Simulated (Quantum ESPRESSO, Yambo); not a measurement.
**A GW run on InS (GaSe-type monolayer) in Yambo, with inputs changed**

Aim: change inputs of a GW run on InS (GaSe-type monolayer) and see what moves.

Program: Yambo 5.3.0. Level of theory: PBE and many-body steps on it, plane waves. Results are calculated unless marked as measured.

### Step 1. The structure

The cell holds 4 atoms: 2 In and 2 S. Cell: a = 3.924 Å, b = 3.924 Å, c = 19.000 Å, α = 90.0°, β = 90.0°, γ = 120.0°. Vacuum lies along c.

Structure file:

```cif
data_structure
_symmetry_space_group_name_H-M 'P 1'
_symmetry_Int_Tables_number 1
_cell_length_a 3.9240
_cell_length_b 3.9240
_cell_length_c 19.0000
_cell_angle_alpha 90.000
_cell_angle_beta 90.000
_cell_angle_gamma 120.000
_cell_volume 253.36
loop_
_atom_site_label
_atom_site_type_symbol
_atom_site_fract_x
_atom_site_fract_y
_atom_site_fract_z
_atom_site_occupancy
In1 In 0.33333 0.66667 0.57436 1
In2 In 0.33333 0.66667 0.42564 1
S3 S 0.66667 0.33333 0.63623 1
S4 S 0.66667 0.33333 0.36377 1
```

The structure was relaxed with PBE. The runs that relaxed it are not among those shown.

### Step 2. Base

This step: Yambo 5.3.0; G0W0 on PBE, plane waves, norm-conserving pseudopotentials.

Now the one-shot GW correction: screening in the RPA, then the self-energy of the levels asked for.

Contents of gw2.in:

```
HF_and_locXC
gw0
dyson
ppa
em1d
rim_cut
rim_w
RandQpts= 3000000
RandGvec= 100 RL
CUTGeo= "slab z"
RandGvecW= 9 RL
EXXRLvcs= 80 Ry
VXCRLvcs= 320 Ry
Chimod= "HARTREE"
% BndsRnXp
 1 | 183 |
%
NGsBlkXp= 8 Ry
% LongDrXp
 1 | 1 | 0 |
%
% GbndRnge
 1 | 183 |
%
DysSolver= "n"
ExtendOut
PPAPntXp= 27.21138 eV
% QPkrange
 2 | 2 | 26 | 29 |
 1 | 1 | 26 | 29 |
%
```

Started as:

```
> OMP_NUM_THREADS=1 mpirun -n 8 yambo -F gw2.in -J gw2 -C gw2 > gw2.log
```

Log:

```text
 Yambo, version 5.3.0

 [02] CORE Variables Setup
 =========================

  [... cell, symmetries and grids as in the set-up ...]

  [02.05] Energies & Occupations
  ==============================

  [X] === General ===
  [X] Electronic Temperature                        :  0.000000  0.000000 [eV K]
  [X] Bosonic    Temperature                        :  0.000000  0.000000 [eV K]
  [X] Finite Temperature mode                       : no
  [X] El. density                                   :  0.21314E+24 [cm-3]
  [X] Fermi Level                                   : -0.763718 [eV]

  [X] === Gaps and Widths ===
  [X] Conduction Band Min                           :  1.648697 [eV]
  [X] Valence Band Max                              :  0.000000 [eV]
  [X] Filled Bands                                  :  27
  [X] Empty Bands                                   :    28   363
  [X] Direct Gap                                    :  1.731743 [eV]
  [X] Direct Gap localized at k                     :  1
  [X] Indirect Gap                                  :  1.648697 [eV]
  [X] Indirect Gap between kpts                     :  2  1
  [X] Last valence band width                       :  0.897620 [eV]
  [X] 1st conduction band width                     :  1.448479 [eV]

 [03] Transferred momenta grid and indexing
 ==========================================

 IBZ Q-points                                      :   7
 BZ  Q-points                                      :   36

 K/Q-points units:
 rlu = crystal or reduced units; cc = cartesian coordinates; iku = interal k-units

 Q [1]          [rlu]:  0.000000  0.000000  0.000000
 Q [2]          [rlu]:  0.14864E-16  0.16667       0.0000
 Q [3]          [rlu]:  0.29728E-16  0.33333       0.0000
 Q [4]          [rlu]: -0.44592E-16 -0.50000       0.0000
 Q [5]          [rlu]:  0.166667  0.166667  0.000000
 Q [6]          [rlu]:  0.166667  0.333333  0.000000
 Q [7]          [rlu]:  0.333333  0.333333  0.000000

 [04] Coloumb potential Random Integration (RIM)
 ===============================================

 Performing RIM of v_slab

  [04.01] RIM initialization
  ==========================

  * Diagonal components only detected *

  8 x (sBL volume)        :  0.032240 [a.u.]
  sBZ random points       :  3000000
  Points outside the sBZ  :  24001124
  RL volume               :  0.145081 [a.u.]
  Integrated volume       :  0.145075 [a.u.]

  [04.02] RIM integrals
  =====================

  Gamma point sphere radius             :  0.038290 [a.u.]
  Points outside the sphere             :  2398760
  [Int_sBZ(q=0) 1/q^2]*(Vol_sBZ)^(-1/3) =:  7.602392
                                 should be <:  7.795600

  Summary of Coulomb integrals for non-metallic bands |Q|[au] RIM/Bare

  Q [1] 0.100000E-4 0.975216 * Q [2] 0.163071 1.057934
  Q [5] 0.282446 1.039371 * Q [3] 0.326141 1.031910
  Q [6] 0.431444 1.019830 * Q [4] 0.489212 1.015385
  Q [7] 0.564893 1.011782
  Non-periodic chartesian directions : none
  Optical renormalization            :  35.90480 [au]
  Polarizability dimension           : length

 [05] Coloumb potential CutOffslab
 =================================

 Cut directionsZ
 Slab Cutoff:Z
 Symmetry test passed : yes

 [WARNING] [Xp] User bands 1-183 break level degeneracy

 [06] Dipoles
 ============

  [06.01] Setup: observables and procedures
  =========================================

  [WARNING] [x,Vnl] slows the Dipoles computation. To neglect it rename the ns.kb_pp file

 [07] Dynamic Dielectric Matrix (PPA)
 ====================================

 [SLK-Inversion]  Pools        :  2
 [SLK-Inversion]  BLACS grid   :  2  2

 [WR./gw2//ndb.pp]---------------------------------------------------------------
  Brillouin Zone Q/K grids (IBZ/BZ)                :    7   36    7   36
  RL vectors                                       :  24829 [WF]
  Coulomb cutoff potential                         : slab z
  Electronic Temperature                           :  0.000000 [K]
  Bosonic    Temperature                           :  0.000000 [K]
[...]
X e/h energy range                               : -1.000000 -1.000000 [eV]
  X Time ordering                                  : R
  X Hxc Kernel                                     : HARTREE
  X Drude frequency                                :  0.000000  0.000000
  X poles                                          :  100.0000 [o/o]
  RL vectors in the sum                            :  24829
  [r,Vnl] included                                 : yes
  Field direction                                  :  0.707107E-5  0.707107E-5   0.00000
  BZ energy Double Grid                            : no
  BZ energy DbGd points                            : 0
  BZ Q point size factor                           : -1.000000
  X Optical Averaged directions                    : none

 [08] Local Exchange-Correlation + Non-Local Fock
 ================================================

 [VXC] Plane waves :  165325
 [EXS] Plane waves :  20647

 QP @ state[ 1 ] K range:  1  2
 QP @ state[ 1 ] b range:  26  29

 [xc] Functional : Perdew, Burke & Ernzerhof(X)+Perdew, Burke & Ernzerhof(C)
 [xc] LIBXC used to calculate xc functional
  PP Number of Atomic Species                      :  2
  NLCC RL compoments                               :  165325
  PP Number of Atomic Species                      :  2
  NLCC RL compoments                               :  165325

 [xc] E_xc :  -37.45069 [Ha]
      E_xc :  -74.90138 [Ry]

  Local XC kind (lXC) : Perdew, Burke & Ernzerhof(X)+Perdew, Burke & Ernzerhof(C)
  Non-Local XC kind (nlXC) : Hartree-Fock

  Corrections @ K [1] :  [eV]
 <26|nlXC|26> = -16.46021 -0.97103E-17 <26|lXC|26> = -13.70790  0.000000
 <27|nlXC|27> = -14.29044  0.61666E-17 <27|lXC|27> = -11.98124  0.000000
 <28|nlXC|28> = -8.187398 -0.45554E-17 <28|lXC|28> = -11.59707 -0.75527E-15
 <29|nlXC|29> = -6.613596 -0.20493E-17 <29|lXC|29> = -10.67831  0.000000

  Corrections @ K [2] :  [eV]
 <26|nlXC|26> = -16.35919 -0.47303E-17 <26|lXC|26> = -13.51264  0.000000
 <27|nlXC|27> = -14.48558 -0.11459E-17 <27|lXC|27> = -12.20118  0.000000
 <28|nlXC|28> = -8.684889 -0.29180E-19 <28|lXC|28> = -12.40601  0.000000
 <29|nlXC|29> = -6.408909 -0.14859E-18 <29|lXC|29> = -10.64410  0.75527E-15

 [09] Dyson equation: Newton solver
 ==================================

  [09.01] RIM-W interpolation
  ===========================

  [WARNING] RIM-W works only for 2D semiconductors with slab cutoff
  Found compatible q grid: 2D
  q_min[ 1 ]:  0.16667      0.47043E-11   0.0000     [rlu]
   0.166667  0.083333  0.000000 [iku]
  q_min[ 2 ]:  0.14864E-16  0.16667       0.0000     [rlu]
   0.14864E-16  0.16667       0.0000     [iku]
  G-vectors :   9
  G-vectors loaded:   63
  Number of interpolated frequencies:  2

  Evaluating coefficients q = 0
  Evaluating coefficients q = 0

  [09.02] RIM-W integrals
  =======================

  8 x (sBL volume)        :  0.032240 [a.u.]
  sBZ random points       :  3000000
  Points outside the sBZ  :  24001124
  RL volume               :  0.145081 [a.u.]
  Integrated volume       :  0.145075 [a.u.]

  [09.03] RIM integrals
  =====================

  Comparison between head Wc = W - v averages: < Wc > [au] RIM-W/RIM

   < -Wc [Q = 1] > 0.257449E-1 0.264461E-4 * < -Wc [Q = 2] > 0.004172 0.004006
   < -Wc [Q = 3] > 0.774879E-3 0.761398E-3 * < -Wc [Q = 4] > 0.271127E-3 0.268475E-3
   < -Wc [Q = 5] > 0.001118 0.001096 * < -Wc [Q = 6] > 0.382414E-3 0.378969E-3
   < -Wc [Q = 7] > 0.187932E-3 0.187051E-3

  Comparison between head Wc = W - v averages: < Wc > [au] RIM-W/RIM

   < -Wc [G = 1,G`=0] > 0.257449E-1 0.264461E-4 * < -Wc [G = 2,G`=0] >-0.001918 0.000000
   < -Wc [G = 3,G`=0] >-0.001918 0.000000 * < -Wc [G = 4,G`=0] >-0.543395E-4  0.00000
   < -Wc [G = 5,G`=0] >-0.543395E-4  0.00000 * < -Wc [G = 6,G`=0] > 0.183709E-3  0.00000
   < -Wc [G = 7,G`=0] > 0.183709E-3  0.00000 * < -Wc [G = 8,G`=0] >-0.220675E-4  0.00000
   < -Wc [G = 9,G`=0] >-0.220675E-4  0.00000

 [10] G0W0 (W PPA)
 =================

 [  GW  ] Bands range     :    1  183
 [GW/PPA] G damping       :  0.100000 [eV]

 QP @ state[ 1 ] K range:  1  2
 QP @ state[ 1 ] b range:  26  29

  Sc/G bands                                       :    1  183
  Sc/G damping                                     :  0.100000 ev
  Sc bands terminator                              : no
  Sx RL components                                 :  20647

  QP @ state[ 1 ] K range                          :  1  2
  QP @ state[ 1 ] b range                          :  26  29
  GF energies kind                                 : Perdew, Burke & Ernzerhof(X)+Perdew, Burke & Ernzerhof(C)
  GF WF`s kind                                     : Perdew, Burke & Ernzerhof(X)+Perdew, Burke & Ernzerhof(C)
  Xs energies kind                                 : Perdew, Burke & Ernzerhof(X)+Perdew, Burke & Ernzerhof(C)
  Xs WF`s kind                                     : Perdew, Burke & Ernzerhof(X)+Perdew, Burke & Ernzerhof(C)

 [14] Game Over & Game summary
```

Wall time 9.2 min (8 MPI ranks of AMD EPYC 7B13 (Zen 3), shared host); peak memory 8.4 GiB; 73 min of CPU time.

Numbers from this step:

| Quantity | Value |
| --- | --- |
| G0W0 gap on the points computed | 3.202 eV |
| starting gap on the mesh | 1.649 eV |
| k of the valence top | 0, 0.1667, 0 |
| k of the conduction bottom | 0, 0, 0 |
| least direct G0W0 gap on the computed points | 3.298 eV |
| Z at the valence top | 0.7721 |
| Z at the conduction bottom | 0.7895 |

The gap on the mesh goes from 1.65 eV to 3.20 eV, a correction of +1.55 eV.

### Step 3. Damping of G

gw6.in, as its differences from gw2.in of step 2:

```diff
@@ -31 +31,2 @@
 %
+GDamping= 0.01 eV
```

Started as:

```
> OMP_NUM_THREADS=1 mpirun -n 8 yambo -F gw6.in -J gw6,gw2_W -C gw6 > gw6.log
```

Log:

```text
 Yambo, version 5.3.0

 [02] CORE Variables Setup
 =========================

  [... cell, symmetries and grids as in the set-up ...]

  [02.05] Energies & Occupations
  ==============================

  [X] === General ===
  [X] Electronic Temperature                        :  0.000000  0.000000 [eV K]
  [X] Bosonic    Temperature                        :  0.000000  0.000000 [eV K]
  [X] Finite Temperature mode                       : no
  [X] El. density                                   :  0.21314E+24 [cm-3]
  [X] Fermi Level                                   : -0.763718 [eV]

  [X] === Gaps and Widths ===
  [X] Conduction Band Min                           :  1.648697 [eV]
  [X] Valence Band Max                              :  0.000000 [eV]
  [X] Filled Bands                                  :  27
  [X] Empty Bands                                   :    28   363
  [X] Direct Gap                                    :  1.731743 [eV]
  [X] Direct Gap localized at k                     :  1
  [X] Indirect Gap                                  :  1.648697 [eV]
  [X] Indirect Gap between kpts                     :  2  1
  [X] Last valence band width                       :  0.897620 [eV]
  [X] 1st conduction band width                     :  1.448479 [eV]

 [03] Transferred momenta grid and indexing
 ==========================================

 IBZ Q-points                                      :   7
 BZ  Q-points                                      :   36

 K/Q-points units:
 rlu = crystal or reduced units; cc = cartesian coordinates; iku = interal k-units

 Q [1]          [rlu]:  0.000000  0.000000  0.000000
 Q [2]          [rlu]:  0.14864E-16  0.16667       0.0000
 Q [3]          [rlu]:  0.29728E-16  0.33333       0.0000
 Q [4]          [rlu]: -0.44592E-16 -0.50000       0.0000
 Q [5]          [rlu]:  0.166667  0.166667  0.000000
 Q [6]          [rlu]:  0.166667  0.333333  0.000000
 Q [7]          [rlu]:  0.333333  0.333333  0.000000

 [04] Coloumb potential Random Integration (RIM)
 ===============================================

 Summary of Coulomb integrals for non-metallic bands |Q|[au] RIM/Bare

 Q [1] 0.100000E-4 0.975216 * Q [2] 0.163071 1.057934
 Q [5] 0.282446 1.039371 * Q [3] 0.326141 1.031910
 Q [6] 0.431444 1.019830 * Q [4] 0.489212 1.015385
 Q [7] 0.564893 1.011782
 Non-periodic chartesian directions : none
 Optical renormalization            :  35.90480 [au]
 Polarizability dimension           : length

 [05] Coloumb potential CutOff slab z
 ====================================

 [WARNING] [Xp] User bands 1-183 break level degeneracy

 [06] Dipoles
 ============

  [06.01] Setup: observables and procedures
  =========================================

 [07] Dynamic Dielectric Matrix (PPA)
 ====================================

  Sc/G bands                                       :    1  183
  Sc/G damping                                     :  0.010000 ev
  Sc bands terminator                              : no
  Sx RL components                                 :  20647

  QP @ state[ 1 ] K range                          :  1  2
  QP @ state[ 1 ] b range                          :  26  29
  GF energies kind                                 : Perdew, Burke & Ernzerhof(X)+Perdew, Burke & Ernzerhof(C)
  GF WF`s kind                                     : Perdew, Burke & Ernzerhof(X)+Perdew, Burke & Ernzerhof(C)
  Xs energies kind                                 : Perdew, Burke & Ernzerhof(X)+Perdew, Burke & Ernzerhof(C)
  Xs WF`s kind                                     : Perdew, Burke & Ernzerhof(X)+Perdew, Burke & Ernzerhof(C)

 [14] Game Over & Game summary
```

Run time: 2.5 min. Hardware: 8 MPI ranks; peak memory 8.2 GiB; 20 min of CPU time.

Numbers from this step:

```
G0W0 gap on the points computed              : 3.201 eV
starting gap on the mesh                     : 1.649 eV
k of the valence top                         : 0, 0.1667, 0
k of the conduction bottom                   : 0, 0, 0
least direct G0W0 gap on the computed points : 3.298 eV
Z at the valence top                         : 0.7721
Z at the conduction bottom                   : 0.7894
```

Against G0W0 in Yambo (6×6×1 mesh, 183 bands, screening to 108.8 eV, Godby-Needs plasmon pole), the gap moves by −0.0002 eV.

(Part 1 of 2 ends here.)

[Paths, hosts, dates, memory and timing lines, banners, echoed tables and standing remarks are left out of the program output.]

[Logs are printed without paths, hosts, clocks, repeated set-up lines and the standing remarks that a program may print on its own settings, such as how far it seeks lower states.]

[Runs of the session that timed out or met a known fault of the program may be left out.]

[Hosts, paths, dates, database ids (printed as entryN), source tags and the programs' standing remarks are cut or masked in the printed files.]

[This study's Quantum ESPRESSO runs used version 7.5.]
